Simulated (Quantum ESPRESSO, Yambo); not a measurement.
# A GW chain in Yambo: WSeS (2H monolayer (Janus)), part 2 of 3

How does a plane-wave GW calculation on WSeS (2H monolayer (Janus)) run from the first input to the gap?

Quantum ESPRESSO 7.5 and Yambo 5.3.0; PBE and many-body steps on it, plane waves. Known limits of the many-body steps: not at the basis limit; no spin-orbit coupling.

So far. Step 2 (Ground state): The gap is direct, at (0.333, 0.333, 0.000). Step 3 (Bands along the symmetry lines): The gap is 1.695 eV, as in the run before at this level.

### 4. Empty states on the mesh, 9×9×1 mesh, 90 bands

Level of this step: DFT, PBE, plane waves, norm-conserving pseudopotentials (Quantum ESPRESSO).

The sums over transitions need many empty states on a uniform mesh; this step solves for them.

File pw.in:

```
&control
  calculation = 'nscf'
  prefix = 'x'
  outdir = 'o'
  pseudo_dir = 'pseudo'
/
&system
  ibrav = 0
  nat = 3
  ntyp = 3
  ecutwfc = 104.0
  nbnd = 90
  force_symmorphic = .true.
/
&electrons
  conv_thr = 1e-9
  electron_maxstep = 80
  diago_full_acc = .true.
  diago_thr_init = 5e-6
/
ATOMIC_SPECIES
  W 183.84 W.upf
  S 32.06 S.upf
  Se 78.971 Se.upf
CELL_PARAMETERS angstrom
  3.2527335269 -0.0000000002 0.0000000000
  -1.6263667633 2.8169498662 0.0000000000
  0.0000000000 0.0000000000 16.0000000000
ATOMIC_POSITIONS crystal
  W 0.3333333333 0.6666666667 0.5036869203
  S 0.6666666667 0.3333333333 0.5997416286
  Se 0.6666666667 0.3333333333 0.3965714510
K_POINTS automatic
  9 9 1 0 0 0
```

Launch:

```console
OMP_NUM_THREADS=1 mpirun -n 4 pw.x -nk 4 -in pw.in > pw.out
```

Log:

```text
[banner, memory and clock lines left out]
Program PWSCF v.7.5 starts

     Atomic positions and unit cell read from directory:
     o/x.save/

     Message from routine setup:
     using ibrav=0 with symmetry is DISCOURAGED, use correct ibrav instead

     G-vector sticks info

     bravais-lattice index     =            0
     lattice parameter (alat)  =       6.1468  a.u.
     unit-cell volume          =     989.3369 (a.u.)^3
     number of atoms/cell      =            3
     number of atomic types    =            3
     number of electrons       =        44.00
     number of Kohn-Sham states=           90
     kinetic-energy cutoff     =     104.0000  Ry
     charge density cutoff     =     416.0000  Ry
     Exchange-correlation= PBE
                           (   1   4   3   4   0   0   0)

     celldm(1)=   6.146776  celldm(2)=   0.000000  celldm(3)=   0.000000
     celldm(4)=   0.000000  celldm(5)=   0.000000  celldm(6)=   0.000000

     crystal axes: (cart. coord. in units of alat)
               a(1) = (   1.000000  -0.000000   0.000000 )
               a(2) = (  -0.500000   0.866025   0.000000 )
               a(3) = (   0.000000   0.000000   4.918940 )

     reciprocal axes: (cart. coord. in units 2 pi/alat)
               b(1) = (  1.000000  0.577350 -0.000000 )
               b(2) = (  0.000000  1.154701 -0.000000 )
               b(3) = ( -0.000000 -0.000000  0.203296 )
     Pseudo is Norm-conserving + core correction, Zval = 14.0
     Generated using ONCVPSP code by D. R. Hamann
     Using radial grid of 1396 points,  8 beta functions with:
     Pseudo is Norm-conserving + core correction, Zval =  6.0
     Generated using ONCVPSP code by D. R. Hamann
     Using radial grid of 1146 points,  6 beta functions with:
     Pseudo is Norm-conserving + core correction, Zval = 24.0
     Generated using ONCVPSP code by D. R. Hamann
     Using radial grid of 1214 points,  6 beta functions with:
     W                14.00   183.84000     W ( 1.00)
     S                 6.00    32.06000     S ( 1.00)
     Se               24.00    78.97100     Se( 1.00)

      6 Sym. Ops. (no inversion) found

   Cartesian axes

     site n.     atom                  positions (alat units)
         1        W      tau(   1) = (  -0.0000000   0.5773503   2.4776056  )
         2        S      tau(   2) = (   0.5000000   0.2886751   2.9500929  )
         3        Se     tau(   3) = (   0.5000000   0.2886751   1.9507110  )

     number of k points=    12
                       cart. coord. in units 2pi/alat
        k(    1) = (   0.0000000   0.0000000   0.0000000), wk =   0.0246914
        k(    2) = (   0.0000000   0.1283001   0.0000000), wk =   0.1481481
        k(    3) = (   0.0000000   0.2566001   0.0000000), wk =   0.1481481
[...]
k(   11) = (   0.2222222   0.5132002   0.0000000), wk =   0.2962963
        k(   12) = (   0.3333333   0.5773503   0.0000000), wk =   0.0493827

     Dense  grid:   141497 G-vectors     FFT dimensions: (  40,  40, 200)

     The potential is recalculated from file :
     o/x.save/charge-density

     Starting wfcs are   27 randomized atomic wfcs +   63 random wfcs

     Band Structure Calculation

     End of band structure calculation

          k = 0.0000 0.0000 0.0000 ( 17583 PWs)   bands (ev):

  -206.3351-145.8337-145.8337-145.7891 -72.5243 -46.0289 -46.0289 -45.9901
   -45.9901 -45.9764 -36.7492 -36.6164 -36.6164 -13.2002 -11.7206  -4.6534
    -1.1561  -1.1561  -0.6767   0.2598   0.2598   1.4630   4.4247   4.4247
     4.6620   4.6620   5.8026   6.6161   6.7174   7.9295   9.6833   9.9978
[...]
32.5730  32.9406

          k = 0.0000 0.1283 0.0000 ( 17641 PWs)   bands (ev):

  -206.3351-145.8337-145.8337-145.7891 -72.5229 -46.0289 -46.0283 -45.9904
[...]
33.2384  33.5957

          k = 0.0000 0.2566 0.0000 ( 17663 PWs)   bands (ev):

  -206.3351-145.8337-145.8337-145.7891 -72.5194 -46.0289 -46.0268 -45.9910
[...]
29.5748  29.7646  30.0586  30.1971  30.3336  30.5645  31.2060  31.4125
    31.5843  32.0926  32.1324  32.4149  32.6565  33.1200  33.3971  33.4520
    33.9113  34.4171

          k = 0.0000 0.3849 0.0000 ( 17727 PWs)   bands (ev):

     [... further k-points ...]

     highest occupied, lowest unoccupied level (ev):     1.5289    3.2240

     XML data file, pseudopotentials, collected wavefunctions
```

Wall time 50 s (4 MPI ranks of Arm Neoverse V1, shared host); peak memory 0.93 GiB; 3.3 min of CPU time.

Numbers from this step:

- gap: 1.695 eV
- k of the valence top: 0.3333, 0.3333, 0
- k of the conduction bottom: 0.3333, 0.3333, 0
- least direct gap: 1.695 eV
- k points computed: 12
- lowest point of the top converged band, above the valence top: 31.41 eV

On this mesh the gap is 1.695 eV.

### 5. Conversion and set-up

This step: Yambo 5.3.0; conversion and set-up on PBE, plane waves, norm-conserving pseudopotentials.

The states are converted to the many-body program's format and the q mesh is built.

Launch:

```console
(cd o/x.save; p2y > p2y.log; mv SAVE ../..); yambo > setup.log
```

Log:

```text
 Yambo, version 5.3.0

 [02] CORE Variables Setup
 =========================

  [02.01] Unit cells
  ==================

  Cell kind             :  HCP
  Atoms in the cell     :  W  S  Se
  number of W  atoms    :  1
  number of S  atoms    :  1
  number of Se atoms    :  1

  List of atomic masses
  Mass of W     :  183.8400
  Mass of S     :  32.06000
  Mass of Se    :  78.97100

  List of atomic coordinates    : [cc]
  W1       : -0.11837E-09   3.5488       15.229      order 1
  S1       :   3.07339   1.77442  18.13356  order 2
  Se1       :   3.07339   1.77442  11.99058  order 3

  Alat factors          :   6.14678   5.32326  30.23562 [a.u.]
  Direct lattice volume :  989.3369 [a.u.]
  Direct lattice vectors:  A[ 1 ]  A[ 2 ]  A[ 3 ]
   A[ 1 ]:   1.0000     -0.70999E-10   0.0000      [iru]
    6.1468     -0.37795E-09   0.0000      [cc]
   A[ 2 ]: -0.500000  1.000000  0.000000  [iru]
  -3.073388  5.323264  0.000000  [cc]
   A[ 3 ]:  0.000000  0.000000  1.000000  [iru]
    0.00000   0.00000  30.23562  [cc]

  Recip. lattice volume :  0.250724 [a.u.]
  Recip. lattice vectors:  B[ 1 ]  B[ 2 ]  B[ 3 ]
   B[ 1 ]:  1.000000  0.500000  0.000000  [iku]
   1.022192  0.590163 -0.000000  [cc]
   B[ 2 ]:  0.70999E-10   1.0000       0.0000      [iku]
   0.72574E-10   1.1803      -0.0000      [cc]
   B[ 3 ]:  0.000000  0.000000  1.000000  [iku]
  -0.000000 -0.000000  0.207807  [cc]

  [02.02] Symmetries
  ==================

  Inversion symmetry    : yes
  Spatial inversion     : no
  Inversion index       :   7
  K-space Time-reversal : yes
  Magnetic symmetries   : no
  Time-reversal derived K-space symmetries:   7  12
  Group table correct   : yes
  Symmetries units      :  [cc]

   [S  1]:   1.0000      0.50937E-26   0.0000     -0.10995E-15   1.0000       0.0000       0.0000       0.0000       1.0000
   [S  2]: -0.500000  0.866025  0.000000 -0.866025 -0.500000  0.000000  0.000000  0.000000  1.000000
   [S  3]: -0.500000 -0.866025  0.000000  0.866025 -0.500000  0.000000  0.000000  0.000000  1.000000
   [S  4]:  -1.0000      0.12297E-09   0.0000      0.10650E-09   1.0000       0.0000       0.0000       0.0000       1.0000
   [S  5]:  0.500000  0.866025  0.000000  0.866025 -0.500000  0.000000  0.000000  0.000000  1.000000
   [S  6]:  0.500000 -0.866025  0.000000 -0.866025 -0.500000  0.000000  0.000000  0.000000  1.000000
   [S* 7]:  -1.0000     -0.50937E-26  -0.0000      0.10995E-15  -1.0000      -0.0000      -0.0000      -0.0000      -1.0000
   [S* 8]:  0.500000 -0.866025 -0.000000  0.866025  0.500000 -0.000000 -0.000000 -0.000000 -1.000000
   [S* 9]:  0.500000  0.866025 -0.000000 -0.866025  0.500000 -0.000000 -0.000000 -0.000000 -1.000000
   [S*10]:   1.0000     -0.12297E-09  -0.0000     -0.10650E-09  -1.0000      -0.0000      -0.0000      -0.0000      -1.0000
   [S*11]: -0.500000 -0.866025 -0.000000 -0.866025  0.500000 -0.000000 -0.000000 -0.000000 -1.000000
[...]
WF components:  17641
  K [ 3]         [rlu]:  0.76644E-26  0.22222       0.0000
         WF components:  17663
[...]
K [ 8]         [rlu]:  0.111111  0.333333  0.000000
[...]
K [ 9]         [rlu]:  0.111111  0.444444  0.000000
[...]
K [10]         [rlu]:  0.222222  0.222222  0.000000
[...]
K [11]         [rlu]:  0.222222  0.333333  0.000000
         WF components:  17754
  K [12]         [rlu]:  0.333333  0.333333  0.000000
         WF components:  17778

  [02.05] Energies & Occupations
  ==============================

  [X] === General ===
  [X] Electronic Temperature                        :  0.000000  0.000000 [eV K]
  [X] Bosonic    Temperature                        :  0.000000  0.000000 [eV K]
  [X] Finite Temperature mode                       : no
  [X] El. density                                   :  0.30013E+24 [cm-3]
  [X] Fermi Level                                   :  1.528942 [eV]

  [X] === Gaps and Widths ===
  [X] Conduction Band Min                           :  1.695091 [eV]
  [X] Valence Band Max                              :  0.000000 [eV]
  [X] Filled Bands                                  :  22
  [X] Empty Bands                                   :   23   90
  [X] Direct Gap                                    :  1.695091 [eV]
  [X] Direct Gap localized at k                     :  12
  [X] Indirect Gap                                  :  1.695091 [eV]
  [X] Indirect Gap between kpts                     :  12  12
  [X] Last valence band width                       :  1.114507 [eV]
  [X] 1st conduction band width                     :  1.200672 [eV]

  E @ K [ 1]:  [eV]
  -207.8640 -147.3626 -147.3626 -147.3181  -74.0532  -47.5578  -47.5578  -47.5191
[...]
occ @ K [ 1]
[...]
E @ K [ 2]:  [eV]
[...]
occ @ K [ 2]
[...]
E @ K [ 3]:  [eV]
[...]
occ @ K [ 3]
[...]
E @ K [ 8]:  [eV]
[...]
occ @ K [ 8]
[...]
E @ K [ 9]:  [eV]
[...]
occ @ K [ 9]
[...]
E @ K [10]:  [eV]
[...]
occ @ K [10]
[...]
E @ K [11]:  [eV]
[...]
occ @ K [11]
[...]
E @ K [12]:  [eV]
[...]
occ @ K [12]
[...]
0.000000  0.000000  0.000000  0.000000  0.000000  0.000000  0.000000  0.000000
   0.000000  0.000000  0.000000  0.000000  0.000000  0.000000  0.000000  0.000000

 [03] Transferred momenta grid and indexing
 ==========================================

 IBZ Q-points                                      :  12
 BZ  Q-points                                      :   81

 K/Q-points units:
 rlu = crystal or reduced units; cc = cartesian coordinates; iku = interal k-units

 Q [ 1]         [rlu]:  0.000000  0.000000  0.000000
 Q [ 2]         [rlu]: -0.14107E-16  0.11111       0.0000
 Q [ 3]         [rlu]: -0.28213E-16  0.22222       0.0000
[...]
Q [ 8]         [rlu]:  0.111111  0.333333  0.000000
 Q [ 9]         [rlu]:  0.111111  0.444444  0.000000
 Q [10]         [rlu]:  0.222222  0.222222  0.000000
 Q [11]         [rlu]:  0.222222  0.333333  0.000000
 Q [12]         [rlu]:  0.333333  0.333333  0.000000

  [03.01] X indexes
  =================

   [03.01.01] Sigma indexes
   ========================

 [06] Game Over & Game summary
```

[end of part 2 of 3]

[Paths, hosts, dates, memory and timing lines, banners, echoed tables and standing remarks are left out of the program output.]

[Logs are printed without paths, hosts, clocks, repeated set-up lines and the standing remarks that a program may print on its own settings, such as how far it seeks lower states.]

[Runs of the session that timed out or met a known fault of the program may be left out.]

[Hosts, paths, dates, database ids (printed as entryN), source tags and the programs' standing remarks are cut or masked in the printed files.]
